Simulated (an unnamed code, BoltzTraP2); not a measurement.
# PbO (invented, started as wurtzite): band edges, effective masses and transport, part 4 of 4

How do electrons and holes move in PbO (invented, started as wurtzite)? Find the band edges, their curvature and the transport coefficients against doping.

unnamed code; DFT PBEsol, scalar-relativistic, plane waves, PAW.

So far, hole density-of-states mass at 300 K (m_e): step 10 (Boltzmann transport at constant relaxation time) 3.6.

## Step 11: BoltzTraP2

BoltzTraP2 reads the same dense bands, as an independent check.

This step: DFT PBEsol, scalar-relativistic, plane waves, PAW; rigid bands, constant relaxation time (BoltzTraP2 26.3.1).

The run is started by

```
$ btp2 -vv -n 2 interpolate -m 5 -e -0.2 -E 0.2 boltztrap.boltztrap
$ btp2 -vv -n 2 integrate interpolation.bt2 300:1000:300
```

Numbers of over 12 decimals in the logs are rounded to 6 here.

Output:

```text
[... loader messages cut ...]
INFO    │ successfully loaded a VASP calculation
INFO    │ Fermi energy: 0.321633
INFO    │ Number of independent second-order linear response tensors: 2
INFO    │ Nvalence (before BANDANA) = 40.0
INFO    │ BANDANA output
INFO    │ 14 0.114081 0.193252 True
INFO    │ 15 0.137035 0.193252 True
INFO    │ 16 0.159422 0.203746 True
INFO    │ 17 0.172674 0.206765 True
INFO    │ 18 0.201447 0.290729 True
INFO    │ 19 0.207586 0.290729 True
INFO    │ 20 0.352538 0.428390 True
INFO    │ 21 0.355816 0.460419 True
INFO    │ 22 0.407740 0.471399 True
INFO    │ 23 0.414778 0.493893 True
INFO    │ 24 0.464196 0.529893 True
INFO    │ 25 0.464196 0.567785 True
INFO    │ Nvalence (after BANDANA chops off low and high lying bands) = 12.0
INFO    │ there are 222 irreducible k points in the input
INFO    │ 1110 irreducible k points have been requested
INFO    │ 24 unique rotations
INFO    │ 26640 total k points in the sphere
INFO    │ 1359 irreducible k points have been generated
INFO    │ the interpolation took 0.267 s
INFO    │ about to save the results to <dir>
INFO    │ saving the results took 0.0956 s
INFO    │ successfully loaded a BT2 calculation
INFO    │ Fermi energy: 0.321633
INFO    │ sucessfully loaded interpolation.bt2
INFO    │ rebuilding the bands took 0.499 s
INFO    │ computing the DOS took 0.353 s
INFO    │ smoothing the DOS took 0.000818 s
INFO    │ Temperatures: [300. 600. 900.]
INFO    │ Fermi level from DFT: 0.321633
INFO    │ Refined Fermi level: 0.321730
INFO    │ Intrinsic chemical potential for each T: [0.32173025 0.32173025 0.32173025]
INFO    │ Chemical potentials: [0.14042317 0.1408978  0.14137242 0.14184705 0.14232167 0.1427963
INFO    │  ...
INFO    │ computing the FD moments took 0.319 s
INFO    │ trace output file: interpolation.trace
INFO    │ conductivity/seebeck output file: interpolation.condtens
INFO    │ Hall coefficient output file: interpolation.halltens
INFO    │ JSON output file: interpolation.btj
```

It took 5.6 s on 2 threads of Arm Neoverse V1, shared host; peak memory 0.49 GiB; 6.3 s of CPU time.

Resolved: 1.6 or more steps of the interpolation mesh to the thermal or Fermi wavevector, and some 400 points in the thermal shell; interpolated between the rows of .condtens and .halltens to the stated doping; y agrees with x. Transport, by row:

```tsv
T (K)	doping (cm^-3, + holes)	mu - E_VBM (eV)	S x (uV/K)	S z (uV/K)	sigma/tau x (1/(Ω m s))	sigma/tau z (1/(Ω m s))	kappa_e/tau x (W/(m K s))	kappa_e/tau z (W/(m K s))	R_H xyz, B along z (cm³/C)	resolved by the mesh
300	-1.00e21	1.764	-116.4	-109.9	1.49e19	5.40e19	9.45e13	4.13e14	-0.00614	yes
300	-3.00e20	1.707	-195.4	-173.2	4.59e18	1.92e19	2.83e13	1.23e14	-0.0206	yes
300	-1.00e20	1.669	-279	-254.9	1.53e18	6.84e18	9.45e12	4.01e13	-0.0618	yes
300	-3.00e19	1.635	-377.9	-354.7	4.60e17	2.10e18	2.84e12	1.18e13	-0.206	yes
300	-1.00e19	1.605	-470.9	-448.3	1.53e17	7.04e17	9.47e11	3.91e12	-0.616	yes
300	-1.00e18	1.545	-668.6	-646.2	1.54e16	7.05e16	9.44e10	3.88e11	-6.16	yes
300	1.00e18	0.1332	653.9	644.4	3.23e16	2.89e16	1.68e11	1.20e11	6.22	yes
300	1.00e19	0.0732	455.8	446.1	3.23e17	2.89e17	1.69e12	1.21e12	0.623	yes
300	3.00e19	0.0438	361.9	351.5	9.67e17	8.64e17	5.11e12	3.65e12	0.209	yes
300	1.00e20	0.009	260.5	248	3.20e18	2.86e18	1.74e13	1.25e13	0.0636	yes
300	3.00e20	-0.0302	172.1	155.1	9.57e18	8.32e18	5.58e13	3.99e13	0.0221	no
300	1.00e21	-0.1008	93	68.4	3.24e19	2.40e19	2.16e14	1.42e14	0.00714	yes
600	-1.00e21	1.733	-188.7	-196.2	1.39e19	5.48e19	1.55e14	6.61e14	-0.00573	yes
600	-3.00e20	1.654	-283.2	-283.4	4.28e18	1.71e19	4.67e13	2.10e14	-0.0196	yes
600	-1.00e20	1.592	-374.7	-372.3	1.44e18	5.81e18	1.56e13	7.10e13	-0.0592	yes
600	-3.00e19	1.527	-477.2	-473.9	4.32e17	1.76e18	4.69e12	2.14e13	-0.198	yes
600	-1.00e19	1.47	-571.5	-568	1.44e17	5.87e17	1.56e12	7.14e12	-0.593	yes
600	-1.00e18	1.351	-769.7	-766.1	1.44e16	5.87e16	1.55e11	7.12e11	-5.93	yes
600	1.00e18	0.3178	739.4	708.8	3.22e16	2.44e16	3.50e11	1.96e11	6.89	yes
600	1.00e19	0.1984	541.2	510.5	3.22e17	2.44e17	3.52e12	1.97e12	0.69	yes
600	3.00e19	0.1408	446.9	415.9	9.65e17	7.28e17	1.06e13	5.94e12	0.23	yes
600	1.00e20	0.0756	344.2	312.7	3.22e18	2.40e18	3.56e13	2.00e13	0.0694	yes
600	3.00e20	0.0105	252.6	219.6	9.65e18	6.98e18	1.09e14	6.10e13	0.0234	yes
600	1.00e21	-0.0802	159.8	124.5	3.22e19	2.07e19	3.81e14	2.09e14	0.00725	yes
900	-1.00e21	1.69	-233.2	-234.6	1.33e19	5.42e19	2.09e14	7.48e14	-0.00529	yes
900	-3.00e20	1.582	-332.5	-333.2	4.06e18	1.65e19	6.25e13	2.33e14	-0.0181	yes
900	-1.00e20	1.493	-425.8	-426	1.36e18	5.53e18	2.08e13	7.88e13	-0.0548	yes
900	-3.00e19	1.398	-529.1	-529	4.09e17	1.66e18	6.25e12	2.37e13	-0.183	yes
900	-1.00e19	1.312	-623.6	-623.5	1.36e17	5.55e17	2.08e12	7.92e12	-0.55	yes
900	-1.00e18	1.134	-820.1	-821.4	1.37e16	5.55e16	2.53e11	8.21e11	-5.48	yes
900	1.00e18	0.5223	787.9	750.9	3.19e16	2.06e16	4.99e11	3.30e11	7.13	yes
900	1.00e19	0.3434	589.9	554.4	3.19e17	2.06e17	4.83e12	2.60e12	0.713	yes
900	3.00e19	0.2575	495.4	459.9	9.57e17	6.16e17	1.45e13	7.80e12	0.238	yes
900	1.00e20	0.1618	392.2	356.6	3.19e18	2.04e18	4.84e13	2.61e13	0.0715	yes
900	3.00e20	0.0698	299.1	263.5	9.56e18	5.95e18	1.46e14	7.89e13	0.024	yes
900	1.00e21	-0.0469	200.6	166.3	3.18e19	1.81e19	4.94e14	2.67e14	0.00728	yes
```

Where its mesh resolves the carriers it lies within 3 µV/K of the own sums, in the mean over directions.

## Step 12: Summary of results

```yaml
gap: 1.681 eV, indirect
valence_band_maximum: H
conduction_band_minimum: k = (0, -0.5, 0.41)
electron_masses_m: 0.492, 1.81, 2.72
electron_valleys: 6
hole_valleys: 2
hole_masses_along_100_from_the_top_branch_down_m: 0.676, 0.676
hole_masses_along_001_from_the_top_branch_down_m: 1.01, 1.01
seebeck_coefficient_at_300_k_n_type_1e19_cm_minus3_x_y_z: -472, -472, -447 µV/K
seebeck_coefficient_at_300_k_p_type_1e19_cm_minus3_x_y_z: 458, 458, 448 µV/K
```

**Reading.** PbO (invented, started as wurtzite) has an indirect gap of 1.68 eV at this level, from H to k = (0, -0.5, 0.41), with conductivity masses of 1.0 mₑ (from the curvature) for electrons and 0.91 mₑ (thermal average) for holes. The conduction valley is strongly anisotropic: its heaviest mass is 5.5 times its lightest. The valence top is 2-fold degenerate, so holes have several branches whose masses depend on direction. At 1e20 cm⁻³ and 300 K the power factor over τ is about equal for electrons and holes. BoltzTraP2 and the finer own interpolation differ by 0 µV/K in the median over 35 shared points, 3 at most. Between 1e17 and 1e18 cm⁻³ the Seebeck coefficient of holes falls by 198 µV/K, the (k/e) ln 10 = 198 µV/K a decade of a non-degenerate gas. Semilocal functionals usually give gaps that are too small, and light masses that are too light along with them. Spin–orbit coupling is left out, which can shift and split bands of the heavier elements. The structure was built on a prototype and is not known to exist; its stability against other structures was not tested. An elastic constant combination is negative: this structure is mechanically unstable.

[Launcher and loader lines and one remark on files are left out of these logs.]

[Logs are printed without paths, hosts, clocks, repeated set-up lines and the standing remarks that a program may print on its own settings, such as how far it seeks lower states.]

[Hosts, paths, dates, database ids (printed as entryN), source tags and the programs' standing remarks are cut or masked in the printed files.]
